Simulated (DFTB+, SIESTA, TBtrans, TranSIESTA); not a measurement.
**Green-function transport: 2,6-naphthalenedithiolate between two Ag chains (relaxed at zero bias, lead layers held)**

Aim: how much does the transmission of 2,6-naphthalenedithiolate between two Ag chains (relaxed at zero bias, lead layers held) hang on the level of theory, and what does each level cost? The current runs along the third cell vector; the first and last atoms are layers of the leads.

Program: SIESTA 5.4.2, TranSIESTA 5.4.2, TBtrans 5.4.2, DFTB+ 25.1 and DFTB+ 25.1, with a numpy script. Level of theory: PBE, numerical atomic orbitals (DZP), PseudoDojo norm-conserving files converted to PSML; other levels are named step by step, in the first sound run; inputs show where later runs differ. Results are calculated unless marked as measured.

### 1. Starting point

The cell holds 28 atoms: 10 Ag, 2 S, 6 H and 10 C. Its edges and angles: a = 12.568 Å, b = 9.007 Å, c = 35.692 Å, α = 90.0°, β = 90.0°, γ = 90.0°. Regions: left electrode layer, 3 atoms (3 Ag); scattering region, 22 atoms (4 Ag, 2 S, 6 H and 10 C); right electrode layer, 3 atoms (3 Ag). Vacuum lies along a and b. The structure's axis is c.

### 2. Relaxation with the leads held

The cell was put together by a script, and a conductance hangs on how the channel binds, so the channel relaxes first, in a cell of fixed length. The input lists the atoms that are held; the electrode layers are among them, since they must match the electrode run.

RELAX.fdf

```
SystemLabel RELAX
NumberOfAtoms 28
NumberOfSpecies 4
%block ChemicalSpeciesLabel
  1 47 Ag
  2 16 S
  3 1 H
  4 6 C
%endblock ChemicalSpeciesLabel
LatticeConstant 1.0 Ang
%block LatticeVectors
  12.567940 0.000000 0.000000
  0.000000 9.006822 0.000000
  0.000000 0.000000 35.692027
%endblock LatticeVectors
AtomicCoordinatesFormat Ang
%block AtomicCoordinatesAndAtomicSpecies
  6.283970 4.503411 1.330000 1
  6.283970 4.503411 3.990000 1
  6.283970 4.503411 6.650000 1
  6.283970 4.503411 9.310000 1
  6.283970 4.503411 11.970000 1
  5.123874 5.750004 13.717507 2
  7.516415 5.755074 15.364219 3
  5.364793 5.742486 15.480566 4
  3.250000 5.756822 15.922415 3
  6.652443 5.746426 16.025204 4
  4.258541 5.750655 16.329618 4
  9.012933 5.756013 17.336516 3
  6.845916 5.746756 17.417396 4
  4.434913 5.750741 17.715627 4
  8.133024 5.750740 17.976402 4
  5.722020 5.746757 18.274632 4
  3.555004 5.756012 18.355513 3
  8.309395 5.750655 19.362411 4
  5.915494 5.746429 19.666824 4
  9.317936 5.756821 19.769614 3
  7.203143 5.742489 20.211463 4
  5.051522 5.755080 20.327809 3
  7.444060 5.750013 21.974522 2
  6.283970 4.503411 23.722027 1
  6.283970 4.503411 26.382027 1
  6.283970 4.503411 29.042027 1
  6.283970 4.503411 31.702027 1
  6.283970 4.503411 34.362027 1
%endblock AtomicCoordinatesAndAtomicSpecies
XC.Functional GGA
XC.Authors PBE
PAO.BasisSize DZP
PAO.EnergyShift 0.01 Ry
PAO.SplitNorm 0.15
Mesh.Cutoff 300 Ry
ElectronicTemperature 800 K
Spin non-polarized
MaxSCFIterations 100
SCF.MustConverge false
SCF.DM.Tolerance 0.0002
SCF.H.Tolerance 0.002 eV
SCF.Mixer.Method Pulay
SCF.Mixer.Weight 0.1
SCF.Mixer.History 10
WriteMullikenPop 1
%block kgrid.MonkhorstPack
  1 0 0 0.0
  0 1 0 0.0
  0 0 3 0.0
%endblock kgrid.MonkhorstPack
MD.TypeOfRun Broyden
MD.Steps 40
MD.MaxForceTol 0.05 eV/Ang
MD.MaxDispl 0.15 Ang
Geometry.Must.Converge false
WriteForces true
WriteMDXmol true
%block Geometry.Constraints
  atom [1 -- 3]
  atom [26 -- 28]
%endblock Geometry.Constraints
```

Started as:

```sh
OMP_NUM_THREADS=1 mpirun -n 2 siesta RELAX.fdf > relax.out
```

The log of the run:

```text
[set-up: chosen lines alone; mixer, timer, moment and ruler lines and repeats of a warning are left out throughout]
                           *  WELCOME TO SIESTA  *
reinit: Reading from file RELAX.fdf
reinit: System Label: RELAX
Semicore shell(s) with  8 electrons included in the valence for Ag
%block PAO.Basis                 # Define Basis set
# WARNING: This information might be incomplete!
Ag                    5                    # Species label, number of l-shells
 n=4   0   1                         # n, l, Nzeta
   2.481
   1.000
 n=5   0   2                         # n, l, Nzeta
   6.899      5.057
   1.000      1.000
 n=4   1   1                         # n, l, Nzeta
   2.799
   1.000
 n=5   1   1                         # n, l, Nzeta
   6.899
   1.000
 n=4   2   2                         # n, l, Nzeta
   4.369      2.859
   1.000      1.000
S                     2                    # Species label, number of l-shells
 n=3   0   2                         # n, l, Nzeta
   4.449      3.085
   1.000      1.000
 n=3   1   2 P   1                   # n, l, Nzeta, Polarization, NzetaPol
   5.501      3.851
   1.000      1.000
H                     1                    # Species label, number of l-shells
 n=1   0   2 P   1                   # n, l, Nzeta, Polarization, NzetaPol
   5.233      3.529
   1.000      1.000
C                     2                    # Species label, number of l-shells
 n=2   0   2                         # n, l, Nzeta
   4.484      3.048
   1.000      1.000
 n=2   1   2 P   1                   # n, l, Nzeta, Polarization, NzetaPol
   5.436      3.692
   1.000      1.000
%endblock PAO.Basis
siesta: System type = chain
initatomlists: Number of atoms, orbitals, and projectors:     28   376   326
redata: Spin configuration                          = none
redata: Mesh Cutoff                                 =   300.0000 Ry
redata: Max. number of SCF Iter                     =      100
Total number of electrons:   248.000000
siesta: k-grid: Number of k-points = 2
  [ 1 -- 3 ]
  [ 26 -- 28 ]
                        Begin Broyden opt. move =      0
Attempting to read DM from file... Failed...
InitMesh: MESH = 144 x 96 x 384 = 5308416
InitMesh: Mesh cutoff (required, used) =   300.000   313.980 Ry
[...]
iscf     Eharris(eV)        E_KS(eV)     FreeEng(eV)     dDmax    Ef(eV) dHmax(eV)
   scf:    1   -43408.513965   -44119.223010   -44119.827507  1.918009 -2.365387 57.710135
   scf:    2   -43869.914264   -44336.122826   -44336.451949  0.854345 -2.890085 33.451349
   scf:    3   -44517.838336   -44465.376976   -44465.455439  0.698788 -4.015975 10.300978
   scf:    4   -44468.611897   -44472.718117   -44472.837678  0.454211 -4.250320  6.531662
   scf:    5   -44468.080981   -44473.983079   -44474.101750  0.288987 -4.233902  4.766524
   scf:    6   -44477.222441   -44476.138275   -44476.299722  0.122712 -4.303875  1.478511
   scf:    7   -44476.489333   -44476.457582   -44476.616555  0.067969 -4.336547  0.634254
   scf:    8   -44476.455027   -44476.484078   -44476.647228  0.019715 -4.313258  0.480347
   scf:    9   -44476.261748   -44476.447759   -44476.602704  0.044003 -4.318142  0.871389
   scf:   10   -44476.522483   -44476.515064   -44476.677586  0.028789 -4.299475  0.115605
   scf:   11   -44476.512913   -44476.514664   -44476.676674  0.004537 -4.293668  0.147902
   scf:   12   -44476.506422   -44476.513944   -44476.677866  0.011547 -4.292204  0.122140
[... 135 or more further cycles, with the geometry moves between them ...]
   scf:    9   -44477.196701   -44477.196761   -44477.356789  0.000334 -4.264963  0.006078
   scf:   10   -44477.196848   -44477.196807   -44477.356793  0.000287 -4.265047  0.001275
   scf:   11   -44477.196791   -44477.196799   -44477.356793  0.000054 -4.265036  0.000064
SCF Convergence by DM+H criterion
max |DM_out - DM_in|         :     0.0000538594
max |H_out - H_in|      (eV) :     0.0000642966
SCF cycle converged after 11 iterations
[...]
siesta: E_KS(eV) =           -44477.1968
[...]
Max    0.053987    constrained
[...]
Begin Broyden opt. move =     33
[...]
InitMesh: MESH = 144 x 96 x 384 = 5308416
InitMesh: Mesh cutoff (required, used) =   300.000   313.980 Ry
[...]
iscf     Eharris(eV)        E_KS(eV)     FreeEng(eV)     dDmax    Ef(eV) dHmax(eV)
   scf:    1   -44477.198872   -44477.194549   -44477.355260  0.006732 -4.262069  0.202870
   scf:    2   -44472.927354   -44475.819116   -44475.926527  0.141156 -4.308251  3.689123
   scf:    3   -44477.236418   -44477.199878   -44477.359420  0.132359 -4.264603  0.030488
   scf:    4   -44477.199660   -44477.199803   -44477.359504  0.001085 -4.264254  0.005334
   scf:    5   -44477.199682   -44477.199747   -44477.359507  0.000416 -4.264036  0.005917
   scf:    6   -44477.199813   -44477.199781   -44477.359511  0.000214 -4.264065  0.001842
   scf:    7   -44477.199843   -44477.199814   -44477.359509  0.000236 -4.264072  0.005422
   scf:    8   -44477.199734   -44477.199776   -44477.359512  0.000272 -4.263975  0.001294
   scf:    9   -44477.199782   -44477.199779   -44477.359512  0.000026 -4.263979  0.000663
SCF Convergence by DM+H criterion
max |DM_out - DM_in|         :     0.0000255741
max |H_out - H_in|      (eV) :     0.0006625537
SCF cycle converged after 9 iterations
[...]
siesta: E_KS(eV) =           -44477.1998
[...]
Max    0.049523    constrained
[...]
outcoor: Relaxed atomic coordinates (Ang):
[...]
siesta: Final energy (eV):
siesta:  Band Struct. =   -6763.719421
siesta:       Kinetic =   15926.304263
siesta:       Hartree =   39025.987454
siesta:         Edftu =       0.000000
siesta:       Eso     =       0.000000
siesta:    Ext. field =       0.000000
siesta:         Exch. =   -6707.017631
siesta:         Corr. =    -404.068690
siesta:     Bulk bias =       0.000000
siesta:   Exch.-corr. =   -7111.086321
siesta:  Ion-electron =  -94598.096548
siesta:       Ion-ion =    2279.691373
siesta:       Ekinion =       0.000000
siesta: D3 dispersion =       0.000000
siesta:         Total =  -44477.199779
siesta:         Fermi =      -4.263979
siesta: Atomic forces (eV/Ang):
siesta:      1    0.002845   -0.000840    0.017120
siesta:      2   -0.027308   -0.006409   -0.026628
siesta:      3    0.070289    0.068002   -0.008855
siesta:      4   -0.049523   -0.023447   -0.005665
siesta:      5   -0.002415    0.033509   -0.035579
siesta:      6   -0.009218    0.010792    0.005015
siesta:      7    0.003600   -0.000038   -0.000819
siesta:      8    0.000440   -0.001781   -0.008575
siesta:      9    0.002131   -0.010364   -0.005545
siesta:     10   -0.008141   -0.000686    0.007611
siesta:     11    0.000878   -0.018871   -0.004829
siesta:     12   -0.011484   -0.022806   -0.000056
siesta:     13    0.007182   -0.005770   -0.005392
siesta:     14    0.013888   -0.021074   -0.002401
siesta:     15   -0.014158   -0.021059    0.003997
siesta:     16   -0.007088   -0.005751    0.005562
siesta:     17    0.011883   -0.022812   -0.000236
siesta:     18   -0.001250   -0.018886    0.003439
siesta:     19    0.007218   -0.000692   -0.007904
siesta:     20   -0.001948   -0.010355    0.005714
siesta:     21    0.000208   -0.001791    0.008926
siesta:     22   -0.003334   -0.000037    0.000620
siesta:     23    0.009294    0.010845   -0.005235
siesta:     24    0.002319    0.033456    0.035739
siesta:     25    0.049521   -0.023433    0.005596
siesta:     26   -0.070288    0.068002    0.008861
siesta:     27    0.027307   -0.006409    0.026630
siesta:     28   -0.002845   -0.000840   -0.017123
siesta: ----------------------------------------
siesta:    Tot    0.000004    0.000455   -0.000012
[...]
WARNING: BASIS_ENTHALPY and BASIS_HARRIS_ENTHALPY files are deprecated. They will be removed in future releases.
[...]
Mulliken Atomic Populations:
Atom #   charge [q] valence [e]  Species
     1     0.005355   18.994645  Ag
     2    -0.015189   19.015189  Ag
     3     0.023651   18.976349  Ag
     4    -0.048122   19.048122  Ag
     5     0.063452   18.936548  Ag
     6    -0.108320    6.108320  S
     7    -0.223598    1.223598  H
     8     0.123772    3.876228  C
     9    -0.225570    1.225570  H
    10     0.157293    3.842707  C
    11     0.191590    3.808410  C
    12    -0.219568    1.219568  H
    13     0.080803    3.919197  C
    14     0.194446    3.805554  C
    15     0.194450    3.805550  C
    16     0.080803    3.919197  C
    17    -0.219565    1.219565  H
    18     0.191593    3.808407  C
    19     0.157290    3.842710  C
    20    -0.225571    1.225571  H
    21     0.123772    3.876228  C
    22    -0.223595    1.223595  H
    23    -0.108322    6.108322  S
    24     0.063451   18.936549  Ag
    25    -0.048120   19.048120  Ag
    26     0.023650   18.976350  Ag
    27    -0.015188   19.015188  Ag
    28     0.005355   18.994645  Ag
--------------------
 Total    -0.000000
[...]
Job completed
Job completed
```

The job ended after 21 min (2 MPI ranks of Intel Xeon Platinum 8559C (Emerald Rapids), shared host; peak memory 1.2 GiB).

The steps of the relaxation (22 of 30):

| step | energy less that of the first step (eV) |
| --- | --- |
| 1 | 0.0000 |
| 2 | -0.1099 |
| 4 | -0.3605 |
| 5 | -0.4164 |
| 8 | -0.4701 |
| 9 | -0.4914 |
| 10 | -0.5130 |
| 12 | -0.5293 |
| 13 | -0.5346 |
| 14 | -0.5415 |
| 16 | -0.5510 |
| 18 | -0.5637 |
| 20 | -0.5750 |
| 21 | -0.5793 |
| 22 | -0.5863 |
| 24 | -0.5987 |
| 25 | -0.6027 |
| 26 | -0.6056 |
| 29 | -0.6389 |
| 30 | -0.6426 |
| 32 | -0.6791 |
| 33 | -0.6807 |

The atoms that moved most (Å):

| atom | dx | dy | dz | length |
| --- | --- | --- | --- | --- |
| Ag5 | 0.050 | 0.591 | -0.094 | 0.600 |
| Ag24 | -0.050 | 0.591 | 0.094 | 0.600 |
| Ag4 | -0.224 | -0.001 | -0.024 | 0.226 |
| Ag25 | 0.224 | -0.001 | 0.024 | 0.226 |
| H7 | 0.066 | -0.123 | -0.037 | 0.145 |
| H22 | -0.066 | -0.123 | 0.037 | 0.145 |
| S6 | -0.122 | 0.050 | -0.018 | 0.133 |
| S23 | 0.122 | 0.050 | 0.018 | 0.133 |

The relaxed structure:

```xyz
28
Lattice="12.5679 0.0000 0.0000 0.0000 9.0068 0.0000 0.0000 0.0000 35.6920" Properties=species:S:1:pos:R:3
Ag    6.2840    4.5034    1.3300
Ag    6.2840    4.5034    3.9900
Ag    6.2840    4.5034    6.6500
Ag    6.0596    4.5025    9.2855
Ag    6.3337    5.0944   11.8761
S     5.0016    5.7999   13.6992
H     7.5828    5.6320   15.3274
C     5.3953    5.6592   15.3956
H     3.2392    5.7094   15.8351
C     6.6900    5.6352   15.9878
C     4.2505    5.6787   16.2900
H     9.0707    5.6964   17.3727
C     6.8638    5.6419   17.4031
C     4.3985    5.6712   17.6709
C     8.1694    5.6712   18.0211
C     5.7042    5.6419   18.2889
H     3.4972    5.6964   18.3193
C     8.3174    5.6787   19.4020
C     5.8780    5.6352   19.7042
H     9.3287    5.7094   19.8569
C     7.1726    5.6592   20.2964
H     4.9852    5.6320   20.3646
S     7.5663    5.7999   21.9928
Ag    6.2342    5.0944   23.8159
Ag    6.5084    4.5025   26.4065
Ag    6.2840    4.5034   29.0420
Ag    6.2840    4.5034   31.7020
Ag    6.2840    4.5034   34.3620
```

Numbers from this step:

| Item | Value |
| --- | --- |
| free energy | -44477.3595 eV |
| Fermi energy | -4.264 eV |
| orbitals | 376 |
| largest force component on a free atom | 0.04952 eV/Å |
| geometry steps | 34 |

The path lists 30 of the run's 34 geometries, picked evenly, with step numbers rebuilt afterwards that can be off by one. From the first geometry to the last the energy changes by -0.684 eV.

### 3. Bulk run of the lead

This step: PBE, numerical atomic orbitals (DZP), PseudoDojo norm-conserving files converted to PSML; periodic bulk run (SIESTA 5.4.2).

System of this step: principal layer of the lead. The cell holds 3 atoms: 3 Ag. Cell: a = 12.568 Å, b = 9.007 Å, c = 7.980 Å, α = 90.0°, β = 90.0°, γ = 90.0°. Vacuum lies along a and b. The structure's axis is c.

The half-infinite leads enter through self-energies, which come from the Hamiltonian of one bulk principal layer. This run also gives the lead's Fermi level, to which the junction is matched.

ELEC.fdf

```
SystemLabel ELEC
NumberOfAtoms 3
NumberOfSpecies 4
%block ChemicalSpeciesLabel
  1 47 Ag
  2 16 S
  3 1 H
  4 6 C
%endblock ChemicalSpeciesLabel
LatticeConstant 1.0 Ang
%block LatticeVectors
  12.567940 0.000000 0.000000
  0.000000 9.006822 0.000000
  0.000000 0.000000 7.980000
%endblock LatticeVectors
AtomicCoordinatesFormat Ang
%block AtomicCoordinatesAndAtomicSpecies
  6.283970 4.503411 1.330000 1
  6.283970 4.503411 3.990000 1
  6.283970 4.503411 6.650000 1
%endblock AtomicCoordinatesAndAtomicSpecies
XC.Functional GGA
XC.Authors PBE
PAO.BasisSize DZP
PAO.EnergyShift 0.01 Ry
PAO.SplitNorm 0.15
Mesh.Cutoff 300 Ry
ElectronicTemperature 300 K
Spin non-polarized
MaxSCFIterations 200
SCF.MustConverge true
SCF.DM.Tolerance 0.0001
SCF.H.Tolerance 0.001 eV
SCF.Mixer.Method Pulay
SCF.Mixer.Weight 0.1
SCF.Mixer.History 10
WriteMullikenPop 1
%block kgrid.MonkhorstPack
  1 0 0 0.0
  0 1 0 0.0
  0 0 38 0.0
%endblock kgrid.MonkhorstPack
Diag.ParallelOverK true
TS.HS.Save true
```

Started as:

```sh
OMP_NUM_THREADS=1 mpirun -n 2 siesta ELEC.fdf > dzp.lead.out
```

The log of the run:

```text
[set-up: chosen lines alone; mixer, timer, moment and ruler lines and repeats of a warning are left out throughout]
                           *  WELCOME TO SIESTA  *
reinit: Reading from file ELEC.fdf
reinit: System Label: ELEC
Semicore shell(s) with  8 electrons included in the valence for Ag
%block PAO.Basis                 # Define Basis set
# WARNING: This information might be incomplete!
Ag                    5                    # Species label, number of l-shells
 n=4   0   1                         # n, l, Nzeta
   2.481
   1.000
 n=5   0   2                         # n, l, Nzeta
   6.899      5.057
   1.000      1.000
 n=4   1   1                         # n, l, Nzeta
   2.799
   1.000
 n=5   1   1                         # n, l, Nzeta
   6.899
   1.000
 n=4   2   2                         # n, l, Nzeta
   4.369      2.859
   1.000      1.000
S                     2                    # Species label, number of l-shells
 n=3   0   2                         # n, l, Nzeta
   4.449      3.085
   1.000      1.000
 n=3   1   2 P   1                   # n, l, Nzeta, Polarization, NzetaPol
   5.501      3.851
   1.000      1.000
H                     1                    # Species label, number of l-shells
 n=1   0   2 P   1                   # n, l, Nzeta, Polarization, NzetaPol
   5.233      3.529
   1.000      1.000
C                     2                    # Species label, number of l-shells
 n=2   0   2                         # n, l, Nzeta
   4.484      3.048
   1.000      1.000
 n=2   1   2 P   1                   # n, l, Nzeta, Polarization, NzetaPol
   5.436      3.692
   1.000      1.000
%endblock PAO.Basis
siesta: System type = chain
initatomlists: Number of atoms, orbitals, and projectors:      3    57    54
redata: Spin configuration                          = none
redata: Mesh Cutoff                                 =   300.0000 Ry
redata: Max. number of SCF Iter                     =      200
Total number of electrons:    57.000000
siesta: k-grid: Number of k-points = 20
Attempting to read DM from file... Failed...
InitMesh: MESH = 144 x 96 x 90 = 1244160
InitMesh: Mesh cutoff (required, used) =   300.000   313.980 Ry
[...]
iscf     Eharris(eV)        E_KS(eV)     FreeEng(eV)     dDmax    Ef(eV) dHmax(eV)
   scf:    1   -12604.166299   -12630.586875   -12630.607488  1.592582 -2.130438 16.245128
   scf:    2   -12648.559767   -12640.744237   -12640.754996  0.779232 -3.230519  8.878264
   scf:    3   -12646.078630   -12643.831269   -12643.833875  0.339138 -3.760671  3.549177
   scf:    4   -12644.609656   -12644.355407   -12644.357919  0.166208 -4.095198  0.264988
   scf:    5   -12644.358719   -12644.357210   -12644.359726  0.007415 -4.135656  0.127482
   scf:    6   -12644.358076   -12644.357727   -12644.360246  0.005768 -4.169295  0.020869
   scf:    7   -12644.357753   -12644.357744   -12644.360263  0.001093 -4.173184  0.001011
mix: Pulay -- inversion failed, > SVD [rank/size] 4 / 6
   scf:    8   -12644.357744   -12644.357744   -12644.360263  0.000027 -4.173231  0.000474
SCF Convergence by DM+H criterion
max |DM_out - DM_in|         :     0.0000269086
max |H_out - H_in|      (eV) :     0.0004735187
SCF cycle converged after 8 iterations
[...]
siesta: E_KS(eV) =           -12644.3577
[...]
Max    0.000000    constrained
[...]
siesta: Final energy (eV):
siesta:  Band Struct. =   -1813.023143
siesta:       Kinetic =    4360.588520
siesta:       Hartree =   10566.822616
siesta:         Edftu =       0.000000
siesta:       Eso     =       0.000000
siesta:    Ext. field =       0.000000
siesta:         Exch. =   -1791.402964
siesta:         Corr. =    -100.483245
siesta:     Bulk bias =       0.000000
siesta:   Exch.-corr. =   -1891.886209
siesta:  Ion-electron =  -25723.845149
siesta:       Ion-ion =      43.962477
siesta:       Ekinion =       0.000000
siesta: D3 dispersion =       0.000000
siesta:         Total =  -12644.357744
siesta:         Fermi =      -4.173231
[...]
WARNING: BASIS_ENTHALPY and BASIS_HARRIS_ENTHALPY files are deprecated. They will be removed in future releases.
[...]
Mulliken Atomic Populations:
Atom #   charge [q] valence [e]  Species
     1     0.000000   19.000000  Ag
     2    -0.000000   19.000000  Ag
     3    -0.000000   19.000000  Ag
--------------------
 Total    -0.000000
[...]
Job completed
Job completed
```

Elapsed: 13 s, on 2 MPI ranks; peak memory 0.52 GiB.

Numbers from this step:

- free energy: -12644.3603 eV
- Fermi energy: -4.173 eV
- orbitals: 57
- largest coupling past the next principal layer: 0 eV

SIESTA lists orbital radii in bohr. The longest on the lead's atoms, 6.90 bohr, is 3.65 Å, so two such orbitals overlap up to 7.30 Å; the nearest atoms of layers two apart are 10.64 Å apart. The projectors of the pseudopotentials let the Hamiltonian reach a little farther than the overlap.

A principal layer may touch only the next one. The stored Hamiltonian has no element past the next layer.

(Continued in part 2 of 5.)

[Logs are printed without paths, hosts, clocks, repeated set-up lines and the standing remarks that a program may print on its own settings, such as how far it seeks lower states.]

[Hosts, paths, dates, database ids (printed as entryN), source tags and the programs' standing remarks are cut or masked in the printed files.]

[The hand estimate by Mott's formula is printed only where it lies within 25 % of the full integral.]
